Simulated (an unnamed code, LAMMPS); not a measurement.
# Hybrid functionals on amorphous 37Ga2O3-63Al2O3 (mol %) (135 atoms), part 2 of 3

Wanted: a ladder of functionals for amorphous 37Ga2O3-63Al2O3 (mol %) (135 atoms) at one geometry.

unnamed code; Kohn-Sham DFT, PBE, PAW (set soft_2), plane waves.

The cell: 20 Ga, 34 Al and 81 O. The quench rate of 50 K/ps far exceeds what a furnace or splat quench reaches. The network of bonds at the start is that of the classical potential that made the cell. The Brillouin zone is sampled at Γ only, in a cell whose shortest periodic width is 11 Å.

So far. Step 3 (Plane-wave single point): The r.m.s. force component of 0.60 eV/Å and the pressure of 7.4 GPa set the scale for the differences below.

## Step 4: Functional HSE06

HSE06 mixes in a quarter of exact exchange at short range, which counters self-interaction, at a higher cost.

This step: Kohn-Sham DFT, HSE06, PAW (set soft_2), plane waves (unnamed code).

Contents of input.yaml:

```yaml
crystal:
  lattice:
    - [11.05227, 0.0, 0.0]
    - [0.0, 11.05227, 0.0]
    - [0.0, 0.0, 11.05227]
  atoms:
    [... the 135 atom lines of step 3 ...]
kpoints:
  mp_grid: { grid: [1, 1, 1] }
hamiltonian:
  xc: hse06
scf:
  occupations: { method: fixed }
output:
  forces: true
  stress: true
  populations: true
  dos:
    method: { smearing: { sigma: 0.08 } }
    de: 0.1
    projected: { site_lists: { Al: [Al], Ga: [Ga], O: [O] } }
  eigenvalues: true
```

Started as:

```bash
$ dft run input.yaml --threads 4 --pin off --max-ram 8192MiB --backend cpu --events-out ev --progress --plain --runs-dir out
```

Numbers of over 12 decimals in the logs are rounded to 6 here.

The program printed:

```text
Warning: output.stress: scf.convergence.dr2_threshold = 1e-7 eV (the SCF's general default) is looser than the 1.6e-9 eV advised for a printed stress (1e-10 eV for each atom of the cell: 135, of which 16 are counted). What an SCF threshold leaves in a stress goes as its square root, and in the free energy as the threshold itself, and one threshold admits the most on a small cell: [...]
Warning: output.stress: scf.exx.energy_threshold = 1e-6 eV is looser than the 1.6e-7 eV advised for a stress under a hybrid functional (1e-8 eV for each atom of the cell: 135, of which 16 are counted). Every SCF of the exchange loop can meet its threshold on dr2 while the loop round them stops early: [...]
exact exchange: scf.exx.singularity resolves to wigner_seitz, which cuts the screened interaction at the faces of the exchange supercell's Wigner-Seitz cell, so that each pair interacts once, at the shortest of its separations (the periodic images that this leaves out come, [...]
[...]
davidson cushion auto → on  (no smearing: the cushion is to keep the highest requested band from converging to the state above it; pin scf.eigensolver.cushion to override)
Crystal: 135 atoms, lattice volume = 1350.064 Å³
Basis set: ecut = 420 eV, 26529 PW (Γ), exchange–correlation on 150×150×150 points (8 copies of the dense FFT grid, shifted against one another)
Bands: 559, of which v1, the nominal top of the filled ones, is band 424 counted from 1 (423 counted from 0)
Symmetry: 1 space group operations
[...]
k-points: 1
[...]
SCF iter   1: F=—  HF=-140014.034866 eV  |F-HF|=—  |Δ(HF+E_count)|=         —  Δρ=2.74e-3  dr2=1.40e-1  ethr=1.77e-3  ⟨swp⟩=11.0  Hψ=2785  notcnv=0
[...]
SCF iter   4: F=—  HF=-140014.068207 eV  |F-HF|=—  |Δ(HF+E_count)|=   4.08e-3  Δρ=3.98e-4  dr2=1.53e-3  ethr=5.83e-7  ⟨swp⟩=4.0  Hψ=1428  notcnv=0
SCF iter   5: F=-140014.068598 eV  HF=-140014.068618 eV  |F-HF|=2.03e-5  |Δ(HF+E_count)|=   4.11e-4  Δρ=1.36e-4  dr2=1.72e-4  ethr=1.80e-7  ⟨swp⟩=4.0  Hψ=1462  notcnv=0
SCF 1 stopped early in 5 iterations: F = -140014.068598 eV  dr2 = 1.72e-4
[...]
Exchange kernel: α = 0.2500, screened, ω = 0.2079 Å⁻¹, Wigner–Seitz truncation, v(0) = 950.0135 eV·Å³, q-mesh 1×1×1, nearest image of the exchange supercell L = 11.05 Å, pair-density grid 54×54×54, without the augmentation charges, whose exchange is taken in its separable form (sized by the pseudopotential files, [...]
Frozen-core exchange: fock
SCF iter   1: F=—  HF=-140030.241424 eV  |F-HF|=—  |Δ(HF+E_count)|=         —  Δρ=1.25e-2  dr2=1.07e0  ethr=2.03e-7  ⟨swp⟩=11.0  Hψ=3416  notcnv=0
[...]
SCF iter   6: F=—  HF=-140030.180294 eV  |F-HF|=—  |Δ(HF+E_count)|=   7.53e-4  Δρ=2.20e-4  dr2=7.38e-4  ethr=2.03e-7  ⟨swp⟩=4.0  Hψ=1688  notcnv=0
SCF iter   7: F=-140030.180092 eV  HF=-140030.180113 eV  |F-HF|=2.10e-5  |Δ(HF+E_count)|=   1.81e-4  Δρ=4.28e-5  dr2=4.13e-5  ethr=7.56e-8  ⟨swp⟩=3.0  Hψ=1364  notcnv=0
SCF 2 stopped early in 7 iterations: F = -140030.180092 eV  dr2 = 4.13e-5
  Residual-converged pass: ⟨swp⟩=4.0  Hψ=1700  notcnv=0  max |occ|·‖R‖ = 5.8e-6 eV (tolerance 6.7e-6 eV)  dr2=4.08e-5  dr2_onsite=1.41e-6  max |Δocc| = 0.0e0
hybrid outer 1: dexx = +4.169e-1 eV, tail = 7.89e-4 eV
[...]
Frozen-core exchange: fock
SCF iter   1: F=—  HF=-140030.172179 eV  |F-HF|=—  |Δ(HF+E_count)|=         —  Δρ=5.72e-5  dr2=3.08e-5  ethr=4.65e-7  ⟨swp⟩=4.0  Hψ=1377  notcnv=0
[...]
SCF iter   5: F=—  HF=-140030.172198 eV  |F-HF|=—  |Δ(HF+E_count)|=   1.73e-7  Δρ=2.98e-6  dr2=1.19e-7  ethr=3.10e-11  ⟨swp⟩=4.0  Hψ=1777  notcnv=0
SCF iter   6: F=-140030.172197 eV  HF=-140030.172197 eV  |F-HF|=3.49e-10  |Δ(HF+E_count)|=   2.99e-8  Δρ=4.77e-7  dr2=3.81e-9  ethr=1.27e-11  ⟨swp⟩=3.0  Hψ=1404  notcnv=0
SCF 3 converged in 6 iterations: F = -140030.172197 eV  dr2 = 3.81e-9
[...]
hybrid outer 2: dexx = +1.143e-5 eV, tail = 1.45e-7 eV, Δε = 1.47e-3 eV (about 2.35e-5 eV left of the loop's levels), ΔF = 8.48e-3 eV/Å (tail 6.74e-4)
[...]
Frozen-core exchange: fock
SCF iter   1: F=—  HF=-140030.172196 eV  |F-HF|=—  |Δ(HF+E_count)|=         —  Δρ=1.39e-6  dr2=1.57e-8  ethr=8.57e-11  ⟨swp⟩=12.0  Hψ=1594  notcnv=0
[...]
SCF iter   2: F=-140030.172196 eV  HF=-140030.172196 eV  |F-HF|=1.75e-10  |Δ(HF+E_count)|=   3.09e-9  Δρ=3.65e-7  dr2=1.38e-9  ethr=3.58e-12 (applied; sched 1.63e-12)  ⟨swp⟩=5.0  Hψ=1368  notcnv=0
SCF 4 converged in 2 iterations: F = -140030.172196 eV  dr2 = 1.38e-9
[...]
hybrid SCF converged: 3 outer / 15 inner (+5 warm-up), last move |dexx| = 3.71e-9 eV, tail = 3.00e-9 eV
Stability not checked: this state was not tested for a lower state beside it, because the functional holds exact exchange (a hybrid, or Hartree-Fock), whose exchange loop this test does not read (fock_operator; see scf.lower_state_search)
Free energy (F): -140030.172196 eV
Frozen-core exchange: fock
[...]
Internal energy: -140030.172196 eV  (E = F + TS)
E sigma→0 (E₀):  -140030.172196 eV
Fermi energy:    6.281323 eV
[...]
Σ components = -140030.172196   (vs F -140030.172196, Δ=0.00e0)
--- Forces (eV/Å), atoms counted from 1 ---
  atom   1  Ga    -0.57164230    -0.10686643    -0.43813086
  atom   2  Ga     0.10479658     0.56117134    -0.10558015
  atom   3  Ga     0.79977250    -1.41565228    -0.17780294
  atom   4  Ga    -0.70669786     0.23225727    -0.43781070
[...]
atom 135  O     -0.00798118     0.14101981    -0.38581078
  max |Σ_I F_I| component: 1.37e-4 eV/Å
--- Stress (GPa, compression-positive) ---
       -1.803383       0.309570      -1.160069
        0.309577       1.865733      -0.577265
       -1.160058      -0.577256      -0.456915
  P = ⅓ Tr σ = -0.1315 GPa (-1.315 kbar)
--- Band table (eV) ---
[...]
--- Löwdin populations: 135 sites ---
  site symbol       q [e]
     0     Ga     11.8525
     1     Ga     11.8763
     2     Ga     11.8696
[...]
134      O      6.8830
  spilling = 0.006008 (of n_electrons = 848.000000)
```

Elapsed: 12 min, on 4 threads of Arm Neoverse V1, shared host; peak memory 5.8 GiB; 48 min of CPU time.

The program notes that the exchange threshold is loose for the stress and the SCF threshold is loose for the stress.

Forces differ from the reference by 110 meV/Å r.m.s., 18 % of their size; the pressure by -7.5 GPa and the gap by +1.7 eV. It took 12 min and 20 cycles; the reference's time can't be set against it, since the two runs asked for unlike analyses.

Numbers from this run:

```yaml
free_energy: -140030.1722 eV
free_energy_per_atom: -1037.2605 eV/atom
scf_cycles: 20
pressure: -0.1315 GPa
r_m_s_force_component: 0.6201 eV/Å
longest_force: 2.381 eV/Å
fermi_energy: 6.281 eV
spacing_of_highest_filled_and_lowest_empty_level: 4.146 eV
spilling_of_the_projection: 0.006008
```

Length of the force by element and coordination:

```tsv
element	coordination	atoms	mean length of the force (eV/Å)	spread	least	most
Al	all	34	0.833	0.264	0.166	1.34
Al	4	21	0.847	0.229	0.373	1.25
Al	5	7	0.787	0.322	0.166	1.13
Al	6	6	0.836	0.295	0.444	1.34
Ga	all	20	0.830	0.415	0.379	2.10
Ga	4	1	2.10	0	2.10	2.10
Ga	5	6	0.797	0.431	0.379	1.64
Ga	6	11	0.758	0.219	0.394	1.21
Ga	7	2	0.688	0.221	0.468	0.909
O	all	81	1.08	0.483	0.226	2.38
O	2	1	1.29	0	1.29	1.29
O	3	54	1.18	0.511	0.329	2.38
O	4	25	0.847	0.329	0.226	1.66
O	5	1	0.747	0	0.747	0.747
```

Löwdin charges by element and coordination (they lack the spilled electrons, 0.038 e an atom on average):

```tsv
element	coordination	atoms	mean charge (e)	spread	least	most
Al	all	34	1.39	0.0393	1.31	1.45
Al	4	21	1.41	0.0187	1.38	1.45
Al	5	7	1.36	0.0161	1.33	1.38
Al	6	6	1.32	0.0097	1.31	1.34
Ga	all	20	1.13	0.0175	1.08	1.16
Ga	4	1	1.16	0	1.16	1.16
Ga	5	6	1.14	0.0134	1.13	1.16
Ga	6	11	1.12	0.0168	1.08	1.15
Ga	7	2	1.14	0.0029	1.13	1.14
O	all	81	-0.798	0.0526	-0.906	-0.674
O	2	1	-0.906	0	-0.906	-0.906
O	3	54	-0.816	0.0436	-0.883	-0.689
O	4	25	-0.757	0.0446	-0.830	-0.674
O	5	1	-0.776	0	-0.776	-0.776
```

Density of states as counts of states in windows of 1 eV (from the Fermi level), total and the larger projections:

```tsv
from (eV)	to (eV)	total	O p	Al p
-14	-8	0.0	0.0	0.0
-8	-7	22.3	15.1	0.8
-7	-6	42.7	30.9	2.1
-6	-5	59.6	45.1	4.9
-5	-4	59.3	47.6	4.5
-4	-3	73.1	62.4	4.2
-3	-2	84.6	76.5	2.7
-2	-1	92.2	87.2	1.3
-1	0	50.7	48.8	0.4
0	1	1.6	1.5	0.0
1	4	0.0	0.0	0.0
4	5	2.0	0.2	0.0
```

The curve was stored every 0.10 eV, coarse against its broadening of 0.08 eV, so these counts are rough.

With fixed occupations the program's Fermi level is the highest filled level; weight inside the gap is the broadening of levels at its edges.

Between -22 and -14 eV lie 362 more states.

The levels nearest the highest filled one (over half full), pooled over k-points and spins:

```tsv
level less the highest filled one (eV)	occupation
-0.349	2
-0.315	2
-0.252	2
-0.228	2
-0.191	2
0	2
4.15	0
5.60	0
5.91	0
6.12	0
6.15	0
6.18	0
```

## Step 5: Functional r2SCAN (500 eV)

The meta-GGA r2SCAN uses the kinetic energy density as well as the density and its gradient. Besides, the cutoff goes from 420 to 500 eV.

This step: Kohn-Sham DFT, r2SCAN, PAW (set soft_2), plane waves (unnamed code).

Edit input.yaml of step 4 so:

```diff
@@ -10,3 +10,3 @@
 hamiltonian:
-  xc: hse06
+  xc: r2scan
 scf:
```

The program printed:

```text
[...]
Crystal: 135 atoms, lattice volume = 1350.064 Å³
Basis set: ecut = 500 eV, 34457 PW (Γ), exchange–correlation on 324×324×324 points (64 copies of the dense FFT grid, shifted against one another)
Bands: 559, of which v1, the nominal top of the filled ones, is band 424 counted from 1 (423 counted from 0)
Symmetry: 1 space group operations
[...]
k-points: 1
[...]
SCF iter   1: F=—  HF=-140374.371250 eV  |F-HF|=—  |Δ(HF+E_count)|=         —  Δρ=1.15e-2  dr2=1.28e0  dr2_τ=7.49e0  ethr=1.77e-3  ⟨swp⟩=5.0  Hψ=1992  notcnv=0  defer=133
[...]
SCF iter   8: F=—  HF=-140378.605949 eV  |F-HF|=—  |Δ(HF+E_count)|=   1.31e-6  Δρ=9.55e-6  dr2=9.89e-7  dr2_τ=1.42e-7  ethr=4.01e-10  ⟨swp⟩=2.0  Hψ=847  notcnv=0  defer=129
SCF iter   9: F=-140378.605949 eV  HF=-140378.605949 eV  |F-HF|=1.14e-8  |Δ(HF+E_count)|=   7.52e-8  Δρ=2.52e-6  dr2=6.91e-8  dr2_τ=9.05e-9  ethr=1.18e-11  ⟨swp⟩=13.0  Hψ=3458  notcnv=0
SCF 1 converged in 9 iterations: F = -140378.605949 eV  dr2 = 6.91e-8
[...]
SCF converged after 9 iterations
Free energy (F): -140378.605949 eV
[...]
Internal energy: -140378.605949 eV  (E = F + TS)
E sigma→0 (E₀):  -140378.605949 eV
Fermi energy:    7.151946 eV
[...]
Σ components = -140378.605949   (vs F -140378.605949, Δ=0.00e0)
--- Forces (eV/Å), atoms counted from 1 ---
  atom   1  Ga    -0.52592544    -0.09712009    -0.43835459
  atom   2  Ga     0.07064597     0.53269760    -0.08192927
  atom   3  Ga     0.76215337    -1.35566281    -0.16026095
  atom   4  Ga    -0.68985013     0.21583195    -0.46429373
[...]
atom 135  O     -0.00388481     0.17444688    -0.41882349
  max |Σ_I F_I| component: 8.36e-4 eV/Å
--- Stress (GPa, compression-positive) ---
       -1.381755       0.335757      -1.187279
        0.335752       2.360115      -0.561876
       -1.187271      -0.561889       0.025453
  P = ⅓ Tr σ = 0.3346 GPa (3.346 kbar)
--- Band table (eV) ---
[...]
--- Löwdin populations: 135 sites ---
  site symbol       q [e]
     0     Ga     11.8718
     1     Ga     11.8914
     2     Ga     11.8857
[...]
134      O      6.8868
  spilling = 0.005912 (of n_electrons = 848.000000)
```

Wall time 81 s (4 threads); peak memory 4.1 GiB.

Forces differ from the reference by 86 meV/Å r.m.s., 14 % of their size; the pressure by -7.0 GPa and the gap by +0.62 eV. It took 81 s and 9 cycles; the reference's time can't be set against it, since the two runs asked for unlike analyses.

## Step 6: Functional LDA

LDA has no gradient correction and tends to overbind.

This step: Kohn-Sham DFT, LDA, PAW (set soft_2), plane waves (unnamed code).

Edit input.yaml of step 5 so:

```diff
@@ -10,3 +10,3 @@
 hamiltonian:
-  xc: r2scan
+  xc: lda
 scf:
```

The program printed:

```text
[...]
Crystal: 135 atoms, lattice volume = 1350.064 Å³
Basis set: ecut = 420 eV, 26529 PW (Γ)
Bands: 559, of which v1, the nominal top of the filled ones, is band 424 counted from 1 (423 counted from 0)
Symmetry: 1 space group operations
[...]
k-points: 1
[...]
SCF iter   1: F=—  HF=-136686.561975 eV  |F-HF|=—  |Δ(HF+E_count)|=         —  Δρ=1.72e-2  dr2=3.52e0  ethr=1.77e-3  ⟨swp⟩=5.0  Hψ=1970  notcnv=0  defer=133
[...]
SCF iter   9: F=—  HF=-136685.506216 eV  |F-HF|=—  |Δ(HF+E_count)|=   2.01e-8  Δρ=6.46e-6  dr2=4.43e-7  ethr=1.21e-10  ⟨swp⟩=2.0  Hψ=853  notcnv=0  defer=129
SCF iter  10: F=-136685.506216 eV  HF=-136685.506216 eV  |F-HF|=1.69e-8  |Δ(HF+E_count)|=   8.78e-8  Δρ=1.70e-6  dr2=3.76e-8  ethr=1.18e-11  ⟨swp⟩=14.0  Hψ=3366  notcnv=0
SCF 1 converged in 10 iterations: F = -136685.506216 eV  dr2 = 3.76e-8
[...]
SCF converged after 10 iterations
Free energy (F): -136685.506216 eV
[...]
Internal energy: -136685.506216 eV  (E = F + TS)
E sigma→0 (E₀):  -136685.506216 eV
Fermi energy:    7.159099 eV
[...]
Σ components = -136685.506216   (vs F -136685.506216, Δ=0.00e0)
--- Forces (eV/Å), atoms counted from 1 ---
  atom   1  Ga    -0.51150014    -0.06432182    -0.42219404
  atom   2  Ga     0.06729655     0.50833530    -0.08405383
  atom   3  Ga     0.74403924    -1.30972280    -0.16116974
  atom   4  Ga    -0.67117599     0.20839030    -0.46652087
[...]
atom 135  O     -0.02325455     0.10876904    -0.42484904
  max |Σ_I F_I| component: 2.55e-4 eV/Å
--- Stress (GPa, compression-positive) ---
       -5.760677       0.279429      -1.135345
        0.279429      -2.277510      -0.525409
       -1.135345      -0.525409      -4.372671
  P = ⅓ Tr σ = -4.1370 GPa (-41.370 kbar)
--- Band table (eV) ---
[...]
--- Löwdin populations: 135 sites ---
  site symbol       q [e]
     0     Ga     12.0027
     1     Ga     12.0164
     2     Ga     12.0099
[...]
134      O      6.8257
  spilling = 0.005789 (of n_electrons = 848.000000)
```

Elapsed: 40 s, on 4 threads; peak memory 2.1 GiB.

Forces differ from the reference by 100 meV/Å r.m.s., 17 % of their size; the pressure by -12 GPa and the gap by -0.090 eV.

## Step 7: Functional PBEsol

PBEsol restores the gradient expansion of exchange for slowly varying densities and usually gives shorter bonds in solids than PBE.

This step: Kohn-Sham DFT, PBEsol, PAW (set soft_2), plane waves (unnamed code).

Edit input.yaml of step 6 so:

```diff
@@ -10,3 +10,3 @@
 hamiltonian:
-  xc: lda
+  xc: pbesol
 scf:
```

The program printed:

```text
[...]
Crystal: 135 atoms, lattice volume = 1350.064 Å³
Basis set: ecut = 420 eV, 26529 PW (Γ), exchange–correlation on 150×150×150 points (8 copies of the dense FFT grid, shifted against one another)
Bands: 559, of which v1, the nominal top of the filled ones, is band 424 counted from 1 (423 counted from 0)
Symmetry: 1 space group operations
[...]
k-points: 1
[...]
SCF iter   1: F=—  HF=-138249.615563 eV  |F-HF|=—  |Δ(HF+E_count)|=         —  Δρ=1.52e-2  dr2=2.48e0  ethr=1.77e-3  ⟨swp⟩=5.0  Hψ=1967  notcnv=0  defer=133
[...]
SCF iter   9: F=—  HF=-138248.894494 eV  |F-HF|=—  |Δ(HF+E_count)|=   2.29e-7  Δρ=5.45e-6  dr2=3.10e-7  ethr=1.05e-10  ⟨swp⟩=2.0  Hψ=854  notcnv=0  defer=129
SCF iter  10: F=-138248.894494 eV  HF=-138248.894494 eV  |F-HF|=8.41e-9  |Δ(HF+E_count)|=   3.00e-8  Δρ=1.98e-6  dr2=5.27e-8  ethr=1.18e-11  ⟨swp⟩=14.0  Hψ=3472  notcnv=0
SCF 1 converged in 10 iterations: F = -138248.894494 eV  dr2 = 5.27e-8
[...]
SCF converged after 10 iterations
Free energy (F): -138248.894494 eV
[...]
Internal energy: -138248.894494 eV  (E = F + TS)
E sigma→0 (E₀):  -138248.894494 eV
Fermi energy:    7.408516 eV
[...]
Σ components = -138248.894494   (vs F -138248.894494, Δ=0.00e0)
--- Forces (eV/Å), atoms counted from 1 ---
  atom   1  Ga    -0.51178724    -0.04020430    -0.39754496
  atom   2  Ga     0.07284377     0.54354184    -0.03612605
  atom   3  Ga     0.67428999    -1.23238991    -0.19032930
  atom   4  Ga    -0.65483643     0.18199319    -0.47418027
[...]
atom 135  O      0.00809349     0.23875573    -0.46237664
  max |Σ_I F_I| component: 5.20e-5 eV/Å
--- Stress (GPa, compression-positive) ---
        0.152182       0.396276      -1.224700
        0.396283       3.810183      -0.453840
       -1.224689      -0.453832       1.797137
  P = ⅓ Tr σ = 1.9198 GPa (19.198 kbar)
--- Band table (eV) ---
[...]
--- Löwdin populations: 135 sites ---
  site symbol       q [e]
     0     Ga     11.9811
     1     Ga     11.9962
     2     Ga     11.9903
[...]
134      O      6.8361
  spilling = 0.005799 (of n_electrons = 848.000000)
```

Elapsed: 42 s, on 4 threads; peak memory 2.2 GiB.

Forces differ from the reference by 47 meV/Å r.m.s., 7.9 % of their size; the pressure by -5.4 GPa and the gap by -0.073 eV.

## Step 8: Cost against change

Each row is set against the plane-wave reference (Kohn-Sham DFT, PBE, PAW (set soft_2), plane waves; r.m.s. force component 0.597 eV/Å). Times are for 4 threads of Arm Neoverse V1, shared host. The reference's time includes grids, which some other runs skip.

```tsv
run	Δ force, r.m.s. (meV/Å)	share of r.m.s. force (%)	Δ pressure (GPa)	Δ gap (eV)	cycles	time	host memory (GiB)
reference	-	-	-	-	10	46 s	2.2
functional HSE06	110	18.4	-7.50	1.73	20	12 min	5.8
functional r2SCAN (500 eV)	86.0	14.4	-7.03	0.619	9	81 s	4.1
functional LDA	100	16.8	-11.5	-0.0898	10	40 s	2.1
functional PBEsol	46.9	7.86	-5.45	-0.0726	10	42 s	2.2
```

[end of part 2 of 3]

[Logs are printed without paths, hosts, clocks, repeated set-up lines and the standing remarks that a program may print on its own settings, such as how far it seeks lower states.]

[Hosts, paths, dates, database ids (printed as entryN), source tags and the programs' standing remarks are cut or masked in the printed files.]
